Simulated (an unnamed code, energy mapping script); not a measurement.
**CrI2 in a distorted CdI2 structure: exchange couplings from total energies**

Wanted: the magnetic order of CrI2 in a distorted CdI2 structure, its couplings and an estimate of its ordering temperature, by PBE+U (3.5 eV).

Method: PBE with U = 3.5 eV on Cr d, ortho-atomic projectors; plane waves, U on orthogonalised atomic orbitals unless named otherwise, collinear spin, no spin–orbit coupling, in the unnamed code.

This is a report of a sequence of runs, with most program output left out.

### Step 1. Set-up

The structure is monoclinic, space group C2/m (No. 12). Conventional cell: a = 6.941 Å, b = 4.232 Å, c = 6.653 Å, α = 90.00°, β = 92.10°, γ = 90.00°. Cr has 6 I at 2.75 to 2.96 Å nearest. Nearest to I lie 3 Cr at 2.75 to 2.96 Å. CdI2 prototype, lattice guessed from radii. Farther neighbours and most contacts between anions are not listed.

This cell was built for the study (CdI2 prototype, lattice guessed from radii), not taken from an experiment; the compound need not form in this structure.

The cell was relaxed beforehand in the unnamed code under PBE with U = 3.5 eV on Cr d, ortho-atomic projectors, D3(BJ) dispersion, from parallel moments.

A Hubbard U penalises fractional filling of the shell. It raises the cost of virtual hops to the neighbours, so couplings that rest on such hops usually weaken.

### Step 2. Which atoms carry moments

One run in the crystal's own cell, under PBE with U = 3.15 eV on Cr d, ortho-atomic projectors, shows which elements keep a moment. Transition or f elements with 0.3 μB or more enter the spin model; moments induced on other atoms do not.

Contents of input.yaml:

```yaml
crystal:
  lattice:
    - [4.063221148, -0.09765391, 0.063768414]
    - [-2.116230714, 3.665360544, 0.0]
    - [0.10521804, 0.060748634, 6.651544536]
  atoms:
    - { symbol: Cr, position: [0.0, 0.0, 0.0], spin: 3.0 }
    - { symbol: I, position: [0.346521318, 0.673260659, 0.247326199] }
    - { symbol: I, position: [0.653478682, 0.326739341, 0.752673801] }
magnetization:
  spin_polarized: true
kpoints:
  mp_grid: { grid: [7, 7, 4] }
hamiltonian:
  xc: pbe
  hubbard:
    sites: [{ species: Cr, l: d, u_eff: 3.15 }]
    projectors: ortho-atomic
scf:
  occupations: { method: fermi_dirac, width: 0.05 }
output:
  eigenvalues: true
```

Started as:

```console
> dft run input.yaml --threads 4 --pin off --max-ram 8192MiB --backend cpu --events-out ev --progress --plain --runs-dir out
```

Elapsed: 47 s, on 4 threads of Arm Neoverse V1, shared host; peak memory 1.6 GiB; 3.1 min of CPU time.

Spin moment in the sphere by atom:

| atom | spin moment in the sphere (μB) |
| --- | --- |
| Cr1 | 3.77 |
| I2 | -0.07 |
| I3 | -0.07 |

The run ends ferromagnetic; Cr carries the moments.

### Step 3. Seed run in the crystal's own cell

A corrected shell can settle in several orbital fillings. One parallel run, with an occupation width a fifth wider than the orders use, therefore is to supply the occupation matrices. All orders start from them.

Changes to input.yaml since step 2:

```diff
@@ -16,6 +16,6 @@
   hubbard:
-    sites: [{ species: Cr, l: d, u_eff: 3.15 }]
+    sites: [{ species: Cr, l: d, u_eff: 3.5 }]
     projectors: ortho-atomic
 scf:
-  occupations: { method: fermi_dirac, width: 0.05 }
+  occupations: { method: fermi_dirac, width: 0.06 }
 output:
```

Wall time 47 s (4 threads); peak memory 1.6 GiB; 3 min of CPU time.

Read from the output:

| Property | Result |
| --- | --- |
| final state | ferromagnetic |
| electrons in the corrected shells | 4.719 e |
| largest moment | 3.78 μB |

### Step 4. Parallel start in cell A (6 atoms)

The parallel order is the zero of energy for this cell and mesh.

Contents of input.yaml:

```yaml
crystal:
  lattice:
    - [4.063221148, -0.09765391, 0.063768414]
    - [-0.16924028, 7.233067178, 0.063768414]
    - [-1.841772394, -3.506958, 6.587776122]
  atoms:
    - { symbol: Cr, position: [0.0, 0.0, 0.0], spin: 3.0 }
    - { symbol: Cr, position: [0.5, 0.5, 0.0], spin: 3.0 }
    - { symbol: I, position: [0.133554088, 0.460293429, 0.247326199] }
    - { symbol: I, position: [0.633554088, 0.960293429, 0.247326199] }
    - { symbol: I, position: [0.866445912, 0.539706571, 0.752673801] }
    - { symbol: I, position: [0.366445912, 0.039706571, 0.752673801] }
magnetization:
  spin_polarized: true
kpoints:
  mp_grid: { grid: [7, 4, 4] }
hamiltonian:
  xc: pbe
  hubbard:
    sites:
      - { species: Cr, l: d, u_eff: 3.5 }
      - { site: 0, l: d, u_eff: 3.5, starting_ns: [{ spin: up, occupation_matrix: cr1_major }, { spin: down, occupation_matrix: cr1_minor }] }
      - { site: 1, l: d, u_eff: 3.5, starting_ns: [{ spin: up, occupation_matrix: cr1_major }, { spin: down, occupation_matrix: cr1_minor }] }
    projectors: ortho-atomic
    occupation_matrices:
      cr1_major:
        matrix:
          - [0.995, -0.006, -0.004, -0.003, -0.005]
          - [-0.006, 0.706, -0.165, -0.111, -0.196]
          - [-0.004, -0.165, 0.896, -0.067, -0.111]
          - [-0.003, -0.111, -0.067, 0.95, -0.075]
          - [-0.005, -0.196, -0.111, -0.075, 0.862]
      cr1_minor:
        matrix:
          - [0.027, 0.004, 0.002, -0.001, -0.002]
          - [0.004, 0.095, 0.017, 0.013, 0.049]
          - [0.002, 0.017, 0.075, 0.034, 0.013]
          - [-0.001, 0.013, 0.034, 0.053, 0.006]
          - [-0.002, 0.049, 0.013, 0.006, 0.061]
scf:
  occupations: { method: fermi_dirac, width: 0.05 }
output:
  eigenvalues: true
  write_density: true
  write_potential: true
  elf: true
  volumetric_format: npy
```

Run time: 43 s. Hardware: 4 threads; peak memory 1.4 GiB; 2.8 min of CPU time.

Spin moment in the sphere by atom:

```
atom  spin moment in the sphere (μB)
 Cr1                            3.78
 Cr2                            3.78
  I3                           -0.08
  I4                           -0.08
  I5                           -0.08
  I6                           -0.08
```

The run ends ferromagnetic.

Spin density in the ab plane at fractional z = 0.000, with atoms of Cr within 0.2 Å of it.

Ten even steps from '0' (0.0 e/Å³) to '9' (5.3 e/Å³), each cell a mean:
```
74100000000025
21000000000012
00000000000000
00000000000000
00000000000000
00000000000000
00000000000000
00000000000000
00000000000000
00000011100000
00000145310000
00000279520000
00000267410000
00000122100000
00000000000000
00000000000000
00000000000000
00000000000000
00000000000000
00000000000000
00000000000000
11000000000001
53100000000014
95100000000037
```
Columns run along a (4.1 Å), rows up along b (7.2 Å). Atoms in or near the plane, at fractional coordinates: Cr at (0.00, 0.00), Cr at (0.50, 0.50).

ELF in the ab plane at fractional z = 0.000, with atoms of Cr within 0.2 Å of it. It is the smooth field of the valence electrons, not physical close to the nuclei.

Ten even steps from '_' (0.09) to '@' (0.94), each cell a mean:
```
@@%%++..______________::##@@
##++::______........__..==##
::..______..::::::::..__..::
__________..::--::::..______
__________..::::::..________
....________......________..
::..__________..________..::
--::..________________..::::
::::..________....____..::::
....______::==++++::__....::
________::++%%%%##++..______
________--##@@@@@@**..______
________--**@@@@%%++..______
......__..==****==::______..
::::::..__..--::..______..::
--::::..________________..::
::::..__________________..::
....________......________..
..________..::::..__________
________..::----::..________
....____..::::::::..________
++++::__....::......____::==
@@%%==..______________::++%%
@@@@**::______________--##@@
```
Columns run along a (4.1 Å), rows up along b (7.2 Å). Atoms in or near the plane, at fractional coordinates: Cr at (0.00, 0.00), Cr at (0.50, 0.50).

### Step 5. Run 2 (compensated +−; cell A, 6 atoms)

This order reverses 2 of the 4 neighbours at 4.07 Å, 2 of the 2 neighbours at 4.23 Å and 2 of the 2 neighbours at 6.65 Å, counted for an average magnetic atom.

Changes to input.yaml since step 4:

```diff
@@ -7,3 +7,3 @@
     - { symbol: Cr, position: [0.0, 0.0, 0.0], spin: 3.0 }
-    - { symbol: Cr, position: [0.5, 0.5, 0.0], spin: 3.0 }
+    - { symbol: Cr, position: [0.5, 0.5, 0.0], spin: -3.0 }
     - { symbol: I, position: [0.133554088, 0.460293429, 0.247326199] }
@@ -22,3 +22,3 @@
       - { site: 0, l: d, u_eff: 3.5, starting_ns: [{ spin: up, occupation_matrix: cr1_major }, { spin: down, occupation_matrix: cr1_minor }] }
-      - { site: 1, l: d, u_eff: 3.5, starting_ns: [{ spin: up, occupation_matrix: cr1_major }, { spin: down, occupation_matrix: cr1_minor }] }
+      - { site: 1, l: d, u_eff: 3.5, starting_ns: [{ spin: up, occupation_matrix: cr1_minor }, { spin: down, occupation_matrix: cr1_major }] }
     projectors: ortho-atomic
```

Run time: 18 s. Hardware: 4 threads; peak memory 1.4 GiB; 72 s of CPU time.

Spin moment in the sphere by atom:

```csv
atom,spin moment in the sphere (μB)
Cr1,3.75
Cr2,-3.75
I3,0.05
I4,-0.05
I5,0.05
I6,-0.05
```

The run ends antiferromagnetic, 15.12 meV a magnetic atom above the parallel order of its cell.

Spin density in the ab plane at fractional z = 0.000, with atoms of Cr within 0.2 Å of it.

Ten even steps from '0' (-5.3 e/Å³) to '9' (5.2 e/Å³), each cell a mean:
```
87555555555567
65555555555556
55555555555555
55555555555555
55555555555555
55555555555555
55555555555555
55555544445555
55554444444555
55544444444455
55544422344455
55544310234455
55544311244455
55544433444455
55554444444555
55555444445555
55555555555555
55555555555555
55555555555555
55555555555555
55555555555555
55555555555555
76555555555567
98555555555568
```
Columns run along a (4.1 Å), rows up along b (7.2 Å). Atoms in or near the plane, at fractional coordinates: Cr at (0.00, 0.00), Cr at (0.50, 0.50).

ELF in the ab plane at fractional z = 0.000, with atoms of Cr within 0.2 Å of it. It is the smooth field of the valence electrons, not physical close to the nuclei.

Ten even steps from '0' (0.10) to '9' (0.94), each cell a mean:
```
98510000000279
75200011110147
21000122221012
00000123221000
00000122210000
11000011100001
21000000000012
32100000000122
22100001100122
11000245520112
00002588751000
00003799961000
00003699851000
11101466420001
22210132100012
32210000000012
22100000000012
11000011100001
00000122100000
00001223210000
11001222210000
55201121100024
98410000000258
99620000000379
```
Columns run along a (4.1 Å), rows up along b (7.2 Å). Atoms in or near the plane, at fractional coordinates: Cr at (0.00, 0.00), Cr at (0.50, 0.50).

### Step 6. Run 3 (parallel; cell B, 6 atoms)

A new cell needs its own zero of energy.

This run holds the same structure in another cell (a 4.065 → 4.232 Å, b 7.235 → 6.941 Å, α 116.3 → 114.8°, β 102.4 → 106.0°, γ 92.7 → 90.0°).

Contents of input.yaml:

```yaml
crystal:
  lattice:
    - [2.116230714, -3.665360544, 0.0]
    - [6.010211582, 3.470052724, 0.127536828]
    - [-3.958003108, 0.158402544, 6.587776122]
  atoms:
    - { symbol: Cr, position: [0.0, 0.0, 0.0], spin: 3.0 }
    - { symbol: Cr, position: [0.5, 0.5, 0.0], spin: 3.0 }
    - { symbol: I, position: [0.6236631, 0.296923758, 0.247326199] }
    - { symbol: I, position: [0.1236631, 0.796923758, 0.247326199] }
    - { symbol: I, position: [0.3763369, 0.703076242, 0.752673801] }
    - { symbol: I, position: [0.8763369, 0.203076242, 0.752673801] }
magnetization:
  spin_polarized: true
kpoints:
  mp_grid: { grid: [6, 4, 6] }
hamiltonian:
  xc: pbe
  hubbard:
    sites:
      - { species: Cr, l: d, u_eff: 3.5 }
      - { site: 0, l: d, u_eff: 3.5, starting_ns: [{ spin: up, occupation_matrix: cr1_major }, { spin: down, occupation_matrix: cr1_minor }] }
      - { site: 1, l: d, u_eff: 3.5, starting_ns: [{ spin: up, occupation_matrix: cr1_major }, { spin: down, occupation_matrix: cr1_minor }] }
    projectors: ortho-atomic
    occupation_matrices:
      cr1_major:
        matrix:
          - [0.995, -0.006, -0.004, -0.003, -0.005]
          - [-0.006, 0.706, -0.165, -0.111, -0.196]
          - [-0.004, -0.165, 0.896, -0.067, -0.111]
          - [-0.003, -0.111, -0.067, 0.95, -0.075]
          - [-0.005, -0.196, -0.111, -0.075, 0.862]
      cr1_minor:
        matrix:
          - [0.027, 0.004, 0.002, -0.001, -0.002]
          - [0.004, 0.095, 0.017, 0.013, 0.049]
          - [0.002, 0.017, 0.075, 0.034, 0.013]
          - [-0.001, 0.013, 0.034, 0.053, 0.006]
          - [-0.002, 0.049, 0.013, 0.006, 0.061]
scf:
  occupations: { method: fermi_dirac, width: 0.05 }
output:
  eigenvalues: true
```

Run time: 51 s. Hardware: 4 threads; peak memory 1.7 GiB.

The run ends ferromagnetic. For each magnetic atom its energy differs from the parallel run of the first cell by 0.69 meV, an error that one common reference would have brought in.

### Step 7. Order 4: compensated +−, cell B of 6 atoms

This order reverses 4 of the 4 neighbours at 4.07 Å, 0 of the 2 neighbours at 4.23 Å and 2 of the 2 neighbours at 6.65 Å, counted for an average magnetic atom.

Changes to input.yaml since step 6:

```diff
@@ -7,3 +7,3 @@
     - { symbol: Cr, position: [0.0, 0.0, 0.0], spin: 3.0 }
-    - { symbol: Cr, position: [0.5, 0.5, 0.0], spin: 3.0 }
+    - { symbol: Cr, position: [0.5, 0.5, 0.0], spin: -3.0 }
     - { symbol: I, position: [0.6236631, 0.296923758, 0.247326199] }
@@ -22,3 +22,3 @@
       - { site: 0, l: d, u_eff: 3.5, starting_ns: [{ spin: up, occupation_matrix: cr1_major }, { spin: down, occupation_matrix: cr1_minor }] }
-      - { site: 1, l: d, u_eff: 3.5, starting_ns: [{ spin: up, occupation_matrix: cr1_major }, { spin: down, occupation_matrix: cr1_minor }] }
+      - { site: 1, l: d, u_eff: 3.5, starting_ns: [{ spin: up, occupation_matrix: cr1_minor }, { spin: down, occupation_matrix: cr1_major }] }
     projectors: ortho-atomic
```

Elapsed: 21 s, on 4 threads; peak memory 1.6 GiB; 84 s of CPU time.

The run ends antiferromagnetic, 3.87 meV a magnetic atom below the parallel order of its cell.

### Step 8. Order 5: parallel, cell C of 6 atoms

The parallel order again, as the reference for this cell.

This run holds the same structure in another cell (a 4.232 → 4.065 Å, b 6.941 → 4.065 Å, c 7.687 → 13.305 Å, α 114.8 → 88.2°, β 106.0 → 88.2°, γ 90.0 → 62.7°).

Contents of input.yaml:

```yaml
crystal:
  lattice:
    - [4.063221148, -0.09765391, 0.063768414]
    - [1.946990434, 3.567706634, 0.063768414]
    - [0.21043608, 0.121497268, 13.303089072]
  atoms:
    - { symbol: Cr, position: [0.0, 0.0, 0.0], spin: 3.0 }
    - { symbol: Cr, position: [0.0, 0.0, 0.5], spin: 3.0 }
    - { symbol: I, position: [0.673260659, 0.673260659, 0.1236631] }
    - { symbol: I, position: [0.673260659, 0.673260659, 0.6236631] }
    - { symbol: I, position: [0.326739341, 0.326739341, 0.3763369] }
    - { symbol: I, position: [0.326739341, 0.326739341, 0.8763369] }
magnetization:
  spin_polarized: true
kpoints:
  mp_grid: { grid: [7, 7, 2] }
hamiltonian:
  xc: pbe
  hubbard:
    sites:
      - { species: Cr, l: d, u_eff: 3.5 }
      - { site: 0, l: d, u_eff: 3.5, starting_ns: [{ spin: up, occupation_matrix: cr1_major }, { spin: down, occupation_matrix: cr1_minor }] }
      - { site: 1, l: d, u_eff: 3.5, starting_ns: [{ spin: up, occupation_matrix: cr1_major }, { spin: down, occupation_matrix: cr1_minor }] }
    projectors: ortho-atomic
    occupation_matrices:
      cr1_major:
        matrix:
          - [0.995, -0.006, -0.004, -0.003, -0.005]
          - [-0.006, 0.706, -0.165, -0.111, -0.196]
          - [-0.004, -0.165, 0.896, -0.067, -0.111]
          - [-0.003, -0.111, -0.067, 0.95, -0.075]
          - [-0.005, -0.196, -0.111, -0.075, 0.862]
      cr1_minor:
        matrix:
          - [0.027, 0.004, 0.002, -0.001, -0.002]
          - [0.004, 0.095, 0.017, 0.013, 0.049]
          - [0.002, 0.017, 0.075, 0.034, 0.013]
          - [-0.001, 0.013, 0.034, 0.053, 0.006]
          - [-0.002, 0.049, 0.013, 0.006, 0.061]
scf:
  occupations: { method: fermi_dirac, width: 0.05 }
output:
  eigenvalues: true
```

The job ended after 24 s (4 threads; peak memory 1.3 GiB; 93 s of CPU time).

The run ends ferromagnetic. For each magnetic atom its energy differs from the parallel run of the first cell by 0.34 meV, an error that one common reference would have brought in.

### Step 9. Compensated +− start in cell C (6 atoms)

This order reverses 0 of the 4 neighbours at 4.07 Å, 0 of the 2 neighbours at 4.23 Å and 2 of the 2 neighbours at 6.65 Å, counted for an average magnetic atom.

Changes to input.yaml since step 8:

```diff
@@ -7,3 +7,3 @@
     - { symbol: Cr, position: [0.0, 0.0, 0.0], spin: 3.0 }
-    - { symbol: Cr, position: [0.0, 0.0, 0.5], spin: 3.0 }
+    - { symbol: Cr, position: [0.0, 0.0, 0.5], spin: -3.0 }
     - { symbol: I, position: [0.673260659, 0.673260659, 0.1236631] }
@@ -22,3 +22,3 @@
       - { site: 0, l: d, u_eff: 3.5, starting_ns: [{ spin: up, occupation_matrix: cr1_major }, { spin: down, occupation_matrix: cr1_minor }] }
-      - { site: 1, l: d, u_eff: 3.5, starting_ns: [{ spin: up, occupation_matrix: cr1_major }, { spin: down, occupation_matrix: cr1_minor }] }
+      - { site: 1, l: d, u_eff: 3.5, starting_ns: [{ spin: up, occupation_matrix: cr1_minor }, { spin: down, occupation_matrix: cr1_major }] }
     projectors: ortho-atomic
```

Wall time 12 s (4 threads); peak memory 1.2 GiB.

The run ends antiferromagnetic, 2.53 meV a magnetic atom above the parallel order of its cell.

### Step 10. Order 7: parallel, cell D of 6 atoms

This run holds the same structure in another cell (a 4.065 → 4.232 Å, b 4.065 → 6.653 Å, c 13.305 → 6.941 Å, α 88.2 → 92.1°, β 88.2 → 90.0°, γ 62.7 → 90.0°).

Contents of input.yaml:

```yaml
crystal:
  lattice:
    - [2.116230714, -3.665360544, 0.0]
    - [0.10521804, 0.060748634, 6.651544536]
    - [-6.010211582, -3.470052724, -0.127536828]
  atoms:
    - { symbol: Cr, position: [0.5, 0.0, 0.5], spin: 3.0 }
    - { symbol: Cr, position: [0.0, 0.0, 0.0], spin: 3.0 }
    - { symbol: I, position: [0.0, 0.247326199, 0.326739341] }
    - { symbol: I, position: [0.5, 0.247326199, 0.826739341] }
    - { symbol: I, position: [0.5, 0.752673801, 0.173260659] }
    - { symbol: I, position: [0.0, 0.752673801, 0.673260659] }
magnetization:
  spin_polarized: true
kpoints:
  mp_grid: { grid: [6, 4, 4] }
hamiltonian:
  xc: pbe
  hubbard:
    sites:
      - { species: Cr, l: d, u_eff: 3.5 }
      - { site: 0, l: d, u_eff: 3.5, starting_ns: [{ spin: up, occupation_matrix: cr1_major }, { spin: down, occupation_matrix: cr1_minor }] }
      - { site: 1, l: d, u_eff: 3.5, starting_ns: [{ spin: up, occupation_matrix: cr1_major }, { spin: down, occupation_matrix: cr1_minor }] }
    projectors: ortho-atomic
    occupation_matrices:
      cr1_major:
        matrix:
          - [0.995, -0.006, -0.004, -0.003, -0.005]
          - [-0.006, 0.706, -0.165, -0.111, -0.196]
          - [-0.004, -0.165, 0.896, -0.067, -0.111]
          - [-0.003, -0.111, -0.067, 0.95, -0.075]
          - [-0.005, -0.196, -0.111, -0.075, 0.862]
      cr1_minor:
        matrix:
          - [0.027, 0.004, 0.002, -0.001, -0.002]
          - [0.004, 0.095, 0.017, 0.013, 0.049]
          - [0.002, 0.017, 0.075, 0.034, 0.013]
          - [-0.001, 0.013, 0.034, 0.053, 0.006]
          - [-0.002, 0.049, 0.013, 0.006, 0.061]
scf:
  occupations: { method: fermi_dirac, width: 0.05 }
output:
  eigenvalues: true
```

Elapsed: 32 s, on 4 threads; peak memory 1.3 GiB.

The run ends ferromagnetic. For each magnetic atom its energy differs from the parallel run of the first cell by 0.72 meV, an error that one common reference would have brought in.

### Step 11. Order 8: compensated +−, cell D of 6 atoms

This order reverses 4 of the 4 neighbours at 4.07 Å, 0 of the 2 neighbours at 4.23 Å and 0 of the 2 neighbours at 6.65 Å, counted for an average magnetic atom.

Changes to input.yaml since step 10:

```diff
@@ -7,3 +7,3 @@
     - { symbol: Cr, position: [0.5, 0.0, 0.5], spin: 3.0 }
-    - { symbol: Cr, position: [0.0, 0.0, 0.0], spin: 3.0 }
+    - { symbol: Cr, position: [0.0, 0.0, 0.0], spin: -3.0 }
     - { symbol: I, position: [0.0, 0.247326199, 0.326739341] }
@@ -22,3 +22,3 @@
       - { site: 0, l: d, u_eff: 3.5, starting_ns: [{ spin: up, occupation_matrix: cr1_major }, { spin: down, occupation_matrix: cr1_minor }] }
-      - { site: 1, l: d, u_eff: 3.5, starting_ns: [{ spin: up, occupation_matrix: cr1_major }, { spin: down, occupation_matrix: cr1_minor }] }
+      - { site: 1, l: d, u_eff: 3.5, starting_ns: [{ spin: up, occupation_matrix: cr1_minor }, { spin: down, occupation_matrix: cr1_major }] }
     projectors: ortho-atomic
```

Run time: 16 s. Hardware: 4 threads; peak memory 1.3 GiB.

The run ends antiferromagnetic, 0.69 meV a magnetic atom below the parallel order of its cell.

(Part 1 of 2 ends here.)

[Logs and program files are shortened in this print: banners, set-up blocks, solver, clock and traceback lines can be left out without a mark of their own.]

[Logs are printed without paths, hosts, clocks, repeated set-up lines and the standing remarks that a program may print on its own settings, such as how far it seeks lower states.]

[Hosts, paths, dates, database ids (printed as entryN), source tags and the programs' standing remarks are cut or masked in the printed files.]

[Where a cell is said to come from a database of computed structures, the database is the Materials Project.]
